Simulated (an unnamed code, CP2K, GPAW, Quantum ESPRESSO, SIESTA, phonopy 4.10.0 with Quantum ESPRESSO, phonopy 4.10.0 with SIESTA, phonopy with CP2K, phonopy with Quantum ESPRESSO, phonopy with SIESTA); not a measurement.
## LiTi (Pm-3m): frozen phonons in the unit cell

Wanted: relaxed cell and Γ modes of LiTi (Pm-3m), from more than one program.

Method: DFT LDA, scalar-relativistic, plane waves, PseudoDojo norm-conserving pseudopotentials (first level), in Quantum ESPRESSO 7.5.

Most raw output is cut from this account.

The structure was built from a prototype and need not be the compound's stable phase.

### Step 1. The structure

Symmetry: Pm-3m, No. 221, cubic system. The conventional cell has a = 3.319 Å, b = 3.319 Å, c = 3.319 Å, α = 90.00°, β = 90.00°, γ = 90.00°. Nearest to Li lie 8 Ti at 2.87 Å. Ti has 8 Li at 2.87 Å nearest. Farther neighbours are not listed.

Coordinates:

```cif
data_structure
_symmetry_space_group_name_H-M 'Pm-3m'
_symmetry_Int_Tables_number 221
_cell_length_a 3.3194
_cell_length_b 3.3194
_cell_length_c 3.3194
_cell_angle_alpha 90.000
_cell_angle_beta 90.000
_cell_angle_gamma 90.000
_cell_volume 36.57
loop_
_atom_site_label
_atom_site_type_symbol
_atom_site_symmetry_multiplicity
_atom_site_Wyckoff_symbol
_atom_site_fract_x
_atom_site_fract_y
_atom_site_fract_z
_atom_site_occupancy
Li1 Li 1 a 0.00000 0.00000 0.00000 1
Ti1 Ti 1 b 0.50000 0.50000 0.50000 1
```

### Step 2. A probe with smearing

A cheap run with smearing and empty bands tells whether the crystal has a gap, which sets the smearing width and the k meshes later on.

This step: DFT LDA, scalar-relativistic, plane waves, PAW (unnamed code).

Input file input.yaml:

```yaml
crystal:
  lattice:
    - [3.31941418, 0.0, 0.0]
    - [0.0, 3.31941418, 0.0]
    - [0.0, 0.0, 3.31941418]
  atoms:
    - { symbol: Li, position: [0.0, 0.0, 0.0] }
    - { symbol: Ti, position: [0.5, 0.5, 0.5] }
kpoints:
  mp_grid: { grid: [6, 6, 6] }
hamiltonian:
  xc: lda
scf:
  occupations: { method: gaussian, width: 0.1 }
output:
  forces: true
  stress: true
  eigenvalues: true
```

On the command line:

```bash
$ dft run input.yaml --threads 2 --pin off --max-ram 5120MiB --backend cpu --events-out ev --progress --plain --runs-dir out
```

Run time: 0.34 s. Hardware: 2 threads of Intel Xeon Platinum 8488C (Sapphire Rapids), shared host; peak memory 0.32 GiB.

Numbers from this step:

```yaml
pressure: -9.330 GPa
volume_per_atom: 18.29 Å³
gap_on_the_k_mesh: 0 eV
```

No gap opens on this mesh, so smearing is kept; the start stands at -9.3 GPa.

### Step 3. Relaxing the cell, Quantum ESPRESSO LDA

A level has its own equilibrium cell, which is sought here; levels that aren't relaxed below take the first one's cell. Plane waves with PseudoDojo NC potentials: the basis doesn't move with the atoms and converges with the cutoff.

This step: DFT LDA, scalar-relativistic, plane waves, PseudoDojo norm-conserving pseudopotentials (Quantum ESPRESSO 7.5).

Input file relax.py:

```python
import os
import numpy as np
from ase.io import read, write
from ase.calculators.espresso import Espresso, EspressoProfile
from ase.constraints import FixSymmetry
from ase.optimize import BFGS
from ase.filters import FrechetCellFilter

def calculator(label):
    return Espresso(profile=EspressoProfile(command='mpirun -n 2 pw.x -nk 2', pseudo_dir=os.path.abspath('pseudo')), directory=label,
                    pseudopotentials={'Li': 'Li.upf', 'Ti': 'Ti.upf'}, kpts=(12, 12, 12),
                    input_data=dict(ecutwfc=88.0, ecutrho=352.0, occupations='smearing', smearing='fd', degauss=0.00735, conv_thr=1e-10,
                                    mixing_beta=0.7, electron_maxstep=200, tprnfor=True, tstress=True))

atoms = read('POSCAR')
atoms.set_constraint(FixSymmetry(atoms, symprec=1e-3))
atoms.calc = calculator('relax')
opt = BFGS(FrechetCellFilter(atoms), trajectory='relax.traj')
if not opt.run(fmax=0.002, steps=80):
    raise RuntimeError('relaxation not converged')
print('cell', atoms.cell.cellpar().round(4), 'volume per atom', round(atoms.get_volume() / len(atoms), 4))
```

Input file POSCAR:

```
Li Ti
 1.0000000000000000
     3.3194141799999999    0.0000000000000000    0.0000000000000000
     0.0000000000000000    3.3194141799999999    0.0000000000000000
     0.0000000000000000    0.0000000000000000    3.3194141799999999
 Li  Ti 
   1   1
Direct
  0.0000000000000000  0.0000000000000000  0.0000000000000000
  0.4999999999999999  0.4999999999999999  0.4999999999999999
```

On the command line:

```bash
$ python relax.py
```

Step by step:

```csv
step,energy less that of the first step (eV),volume (Å³)
1,0.0000,36.57
2,-0.0453,35.76
3,-0.2237,28.23
4,-0.2373,29.86
5,-0.2377,29.61
6,-0.2377,29.60
```

```csv
"conventional cell, symmetrised",before,after,change
a (Å),3.319,3.093,-6.8 %
b (Å),3.319,3.093,-6.8 %
c (Å),3.319,3.093,-6.8 %
volume (Å³/atom),18.29,14.80,-19.1 %
```

Final coordinates:

```xyz
2
Lattice="3.0935 0.0000 0.0000 0.0000 3.0935 0.0000 0.0000 0.0000 3.0935" Properties=species:S:1:pos:R:3 pbc="T T T"
Li    0.0000    0.0000    0.0000
Ti    1.5467    1.5467    1.5467
```

Worked out from the results:

```
volume per atom : 14.80 Å³
```

The cutoff is raised for this step, since the stress converges more slowly than the forces and a low one would shrink the cell.

### Step 4. Displaced cells, Quantum ESPRESSO LDA (own cell)

At the zone centre all cells move alike, so single atoms of the unit cell are moved, by 0.02 Å along the few directions that symmetry leaves unlike.

Input file forces.py:

```python
import os
import numpy as np
from ase.io import read, write
from ase.calculators.espresso import Espresso, EspressoProfile
from glob import glob

def calculator(label):
    return Espresso(profile=EspressoProfile(command='mpirun -n 2 pw.x -nk 2', pseudo_dir=os.path.abspath('pseudo')), directory=label,
                    pseudopotentials={'Li': 'Li.upf', 'Ti': 'Ti.upf'}, kpts=(12, 12, 12),
                    input_data=dict(ecutwfc=76.0, ecutrho=304.0, occupations='smearing', smearing='fd', degauss=0.00735, conv_thr=1e-10,
                                    mixing_beta=0.7, electron_maxstep=200, tprnfor=True, tstress=False))

forces = []
for name in sorted(glob('POSCAR-*')):
    atoms = read(name, format='vasp')
    atoms.calc = calculator(name.replace('POSCAR', 'disp'))
    forces.append(atoms.get_forces())
    print(name, 'energy', round(atoms.get_potential_energy(), 6), 'eV  largest force', round(float(abs(forces[-1]).max()), 5), 'eV/A', flush=True)
np.save('forces.npy', np.array(forces))
```

Input file POSCAR:

```
Li Ti
 1.0000000000000000
     3.0934529000000008    0.0000000000000000    0.0000000000000000
     0.0000000000000000    3.0934529000000008    0.0000000000000000
     0.0000000000000000    0.0000000000000000    3.0934529000000008
 Li  Ti 
   1   1
Direct
  0.0000000000000000  0.0000000000000000  0.0000000000000000
  0.5000000000000000  0.5000000000000000  0.5000000000000000
```

Input file displace.py:

```python
import phonopy
from phonopy.interface.calculator import read_crystal_structure, write_supercells_with_displacements

cell, info = read_crystal_structure('POSCAR', interface_mode='vasp')
ph = phonopy.Phonopy(cell, supercell_matrix=[1, 1, 1], primitive_matrix='P')
ph.generate_displacements(distance=0.02)
write_supercells_with_displacements('vasp', ph.supercell, ph.supercells_with_displacements)
ph.save('phonopy_disp.yaml')
print(len(ph.supercells_with_displacements), 'displaced supercells of', len(ph.supercell), 'atoms')
```

On the command line:

```bash
$ python displace.py
$ python forces.py
```

The largest force component is 0.086 eV/Å.

### Step 5. Force constants by phonopy, Quantum ESPRESSO LDA (own cell)

Forces over shifts give the constants, symmetry fills in the rest, and the drift of the forces is removed so that the acoustic modes vanish at Γ.

Input file phonons.py:

```python
import numpy as np
import phonopy

ph = phonopy.load('phonopy_disp.yaml', produce_fc=False, is_nac=False)
f = np.load('forces.npy')
ph.forces = f - f.mean(axis=1, keepdims=True)
ph.produce_force_constants()
ph.symmetrize_force_constants()
ph.run_qpoints([[0, 0, 0]])
print('THz', np.round(ph.qpoints.frequencies[0], 3))
ph.set_irreps([0, 0, 0], degeneracy_tolerance=0.05)
ph.show_irreps()
```

On the command line:

```bash
$ python phonons.py
```

Numbers from this step:

```yaml
highest_optical_zone_centre_mode_no_lo_to_term: 439.6 cm⁻¹
lowest_optical_zone_centre_mode: 439.6 cm⁻¹
```

No LO-TO term; unit eigenvectors of the mass-weighted matrix. Modes at Γ, with each element's share of the kinetic energy:

```csv
mode,frequency (cm⁻¹),symmetry,Li %,Ti %
1,0.0,T1u,13,87
2,0.0,T1u,13,87
3,0.0,T1u,13,87
4,439.6,T1u,87,13
5,439.6,T1u,87,13
6,439.6,T1u,87,13
```

Displacements in mode 5 (439.6 cm⁻¹), the largest set to 1:
```
Li1  0.00  1.00  0.00
Ti2  0.00 -0.15  0.00
```

The lowest optical mode at Γ lies at 440 cm⁻¹.

### Step 6. Relaxing the cell, SIESTA LDA DZP

A level has its own equilibrium cell, which is sought here; levels that aren't relaxed below take the first one's cell. Strictly confined atomic orbitals (DZP) keep the basis small; forces then carry an error of the basis and a ripple from the real-space grid.

This step: DFT LDA, numerical atomic orbitals (DZP), PseudoDojo norm-conserving pseudopotentials converted to PSML (SIESTA 5.4.2).

Input file relax.py:

```python
import os
import numpy as np
from ase.io import read, write
from ase.units import Rydberg
from ase.calculators.siesta import Siesta
from ase.calculators.siesta.parameters import Species
from ase.constraints import FixSymmetry
from ase.optimize import BFGS
from ase.filters import FrechetCellFilter

def calculator(label):
    return Siesta(label='siesta', directory=label, command='mpirun -n 2 siesta < PREFIX.fdf > PREFIX.out', xc='PW92', basis_set='DZP',
                  energy_shift=0.005 * Rydberg, mesh_cutoff=800 * Rydberg, spin='non-polarized', pseudo_path=os.path.abspath('pseudo'), symlink_pseudos=True,
                  species=[Species(symbol=e, basis_set='DZP', pseudopotential=e + '.psml') for e in ['Li', 'Ti']],
                  fdf_arguments={'kgrid.MonkhorstPack': ['14 0 0 0.0', '0 14 0 0.0', '0 0 14 0.0'], 'SCF.DM.Tolerance': 1e-6, 'MaxSCFIterations': 200, 'SCF.MustConverge': True,
                                 'ElectronicTemperature': '0.1 eV', 'SCF.Mixer.Weight': 0.2, 'SCF.Mixer.History': 8, 'Diag.ParallelOverK': True, 'PAO.Polarization.NonPerturbative': True,
                                 'Grid.CellSampling': ['0.5 0.5 0.0', '0.5 0.0 0.5', '0.0 0.5 0.5']})

atoms = read('POSCAR')
atoms.set_constraint(FixSymmetry(atoms, symprec=1e-3))
atoms.calc = calculator('relax')
opt = BFGS(FrechetCellFilter(atoms), trajectory='relax.traj')
if not opt.run(fmax=0.002, steps=80):
    raise RuntimeError('relaxation not converged')
print('cell', atoms.cell.cellpar().round(4), 'volume per atom', round(atoms.get_volume() / len(atoms), 4))
```

POSCAR is that of step 4.

On the command line:

```bash
$ python relax.py
```

The steps of the relaxation:

```csv
step,energy less that of the first step (eV),volume (Å³)
1,0.0000,29.60
2,-0.0001,29.57
3,-0.0004,29.36
```

```csv
"conventional cell, symmetrised",before,after,change
a (Å),3.093,3.085,-0.3 %
b (Å),3.093,3.085,-0.3 %
c (Å),3.093,3.085,-0.3 %
volume (Å³/atom),14.80,14.68,-0.8 %
```

Final coordinates:

```cif
data_structure
_symmetry_space_group_name_H-M 'P 1'
_symmetry_Int_Tables_number 1
_cell_length_a 3.0850
_cell_length_b 3.0850
_cell_length_c 3.0850
_cell_angle_alpha 90.000
_cell_angle_beta 90.000
_cell_angle_gamma 90.000
_cell_volume 29.36
loop_
_atom_site_label
_atom_site_type_symbol
_atom_site_fract_x
_atom_site_fract_y
_atom_site_fract_z
_atom_site_occupancy
Li1 Li 0.00000 0.00000 0.00000 1
Ti2 Ti 0.50000 0.50000 0.50000 1
```

Numbers from this step:

```yaml
volume_per_atom: 14.68 Å³
```

Its volume is 0.8 % below that of the first level.

### Step 7. Forces on displaced atoms, SIESTA LDA DZP (own cell)

Input file forces.py:

```python
import os
import numpy as np
from ase.io import read, write
from ase.units import Rydberg
from ase.calculators.siesta import Siesta
from ase.calculators.siesta.parameters import Species
from glob import glob

def calculator(label):
    return Siesta(label='siesta', directory=label, command='mpirun -n 2 siesta < PREFIX.fdf > PREFIX.out', xc='PW92', basis_set='DZP',
                  energy_shift=0.005 * Rydberg, mesh_cutoff=800 * Rydberg, spin='non-polarized', pseudo_path=os.path.abspath('pseudo'), symlink_pseudos=True,
                  species=[Species(symbol=e, basis_set='DZP', pseudopotential=e + '.psml') for e in ['Li', 'Ti']],
                  fdf_arguments={'kgrid.MonkhorstPack': ['14 0 0 0.0', '0 14 0 0.0', '0 0 14 0.0'], 'SCF.DM.Tolerance': 1e-6, 'MaxSCFIterations': 200, 'SCF.MustConverge': True,
                                 'ElectronicTemperature': '0.1 eV', 'SCF.Mixer.Weight': 0.2, 'SCF.Mixer.History': 8, 'Diag.ParallelOverK': True, 'PAO.Polarization.NonPerturbative': True,
                                 'Grid.CellSampling': ['0.5 0.5 0.0', '0.5 0.0 0.5', '0.0 0.5 0.5']})

forces = []
for name in sorted(glob('POSCAR-*')):
    atoms = read(name, format='vasp')
    atoms.calc = calculator(name.replace('POSCAR', 'disp'))
    forces.append(atoms.get_forces())
    print(name, 'energy', round(atoms.get_potential_energy(), 6), 'eV  largest force', round(float(abs(forces[-1]).max()), 5), 'eV/A', flush=True)
np.save('forces.npy', np.array(forces))
```

Input file POSCAR:

```
Li Ti
 1.0000000000000000
     3.0850441000000015    0.0000000000000000    0.0000000000000000
     0.0000000000000000    3.0850441000000015    0.0000000000000000
     0.0000000000000000    0.0000000000000000    3.0850441000000015
 Li  Ti 
   1   1
Direct
  0.0000000000000000  0.0000000000000000  0.0000000000000000
  0.5000000000000000  0.5000000000000000  0.5000000000000000
```

displace.py is that of step 4.

On the command line:

```bash
$ python displace.py
$ python forces.py
```

Worked out from the results:

| Item | Value |
| --- | --- |
| net force left over, by displaced cell | 1.70e-4, 5.10e-4 eV/Å |

The largest force component is 0.087 eV/Å.

### Step 8. Force constants by phonopy, SIESTA LDA DZP (own cell)

phonons.py is that of step 5.

On the command line:

```bash
$ python phonons.py
```

Worked out from the results:

| Item | Value |
| --- | --- |
| highest optical zone-centre mode (no LO-TO term) | 441.7 cm⁻¹ |
| lowest optical zone-centre mode | 441.7 cm⁻¹ |

No LO-TO term; unit eigenvectors of the mass-weighted matrix. The modes at Γ (shares of kinetic energy by element, %):

```csv
mode,frequency (cm⁻¹),symmetry,Li %,Ti %
1,0.0,T1u,13,87
2,0.0,T1u,13,87
3,0.0,T1u,13,87
4,441.7,T1u,87,13
5,441.7,T1u,87,13
6,441.7,T1u,87,13
```

The highest optical mode goes from 439.6 cm⁻¹ in the first level to 441.7 cm⁻¹, in a cell 0.8 % smaller, which alone would push it that way.

### Step 9. Side by side: Quantum ESPRESSO LDA PseudoDojo 76 (own cell) and SIESTA LDA DZP (own cell)

Modes are matched by rank at each shared wavevector, so modes of unlike symmetry can be paired where their order differs.

Numbers from this step:

- root-mean-square difference: 2.12 cm⁻¹
- largest difference: 2.12 cm⁻¹

Mode numbers are those of the first run; the acoustic modes at Γ are left out. Frequencies side by side, by row:

```csv
q (reciprocal lattice),mode,Quantum ESPRESSO LDA PseudoDojo 76 (own cell) (cm⁻¹),SIESTA LDA DZP (own cell) (cm⁻¹)
0 0 0,4,439.6,441.7
0 0 0,5,439.6,441.7
0 0 0,6,439.6,441.7
```

The largest difference on the solved modes is 2.1 cm⁻¹, 0.48 % of the first level's highest frequency.

### Step 10. Displaced cells, GPAW LDA szp(dzp)

Atomic orbitals (szp(dzp)) on a grid make a smaller and less complete basis than plane waves.

This step: DFT LDA, scalar-relativistic, numerical atomic orbitals (szp(dzp)), GPAW PAW setups (GPAW 26.7.0).

Input file forces.py:

```python
import os
import numpy as np
from ase.io import read, write
from gpaw import GPAW, FermiDirac
from glob import glob
from ase.parallel import parprint, world

def calculator(label):
    return GPAW(mode='lcao', basis='szp(dzp)', h=0.14, xc='LDA', kpts={'size': (14, 14, 14), 'gamma': True},
                occupations=FermiDirac(0.1), convergence={'density': 1e-7}, maxiter=200, txt=label + '.txt')

forces = []
for name in sorted(glob('POSCAR-*')):
    atoms = read(name, format='vasp')
    atoms.calc = calculator(name.replace('POSCAR', 'disp'))
    forces.append(atoms.get_forces())
    parprint(name, 'energy', round(atoms.get_potential_energy(), 6), 'eV  largest force', round(float(abs(forces[-1]).max()), 5), 'eV/A', flush=True)
if world.rank == 0:
    np.save('forces.npy', np.array(forces))
```

Input file POSCAR:

```
Li Ti
 1.0000000000000000
     3.0934529000000008    0.0000000000000000    0.0000000000000000
     0.0000000000000000    3.0934529000000008    0.0000000000000000
     0.0000000000000000    0.0000000000000000    3.0934529000000008
 Li  Ti 
   1   1
Direct
  0.0000000000000000  0.0000000000000000  0.0000000000000000
  0.5000000000000000  0.5000000000000000  0.5000000000000000
```

displace.py is that of step 7.

On the command line:

```bash
$ python displace.py
$ mpirun -n 2 gpaw python forces.py
```

The run was cut off at its time limit.

The time allotted to this level ran out, so this level gives no phonons.

[end of part 1 of 2]

[Host names and launcher messages were left out of these logs when they were recorded.]

[Logs are printed without paths, hosts, clocks, repeated set-up lines and the standing remarks that a program may print on its own settings, such as how far it seeks lower states.]

[Hosts, paths, dates, database ids (printed as entryN), source tags and the programs' standing remarks are cut or masked in the printed files.]
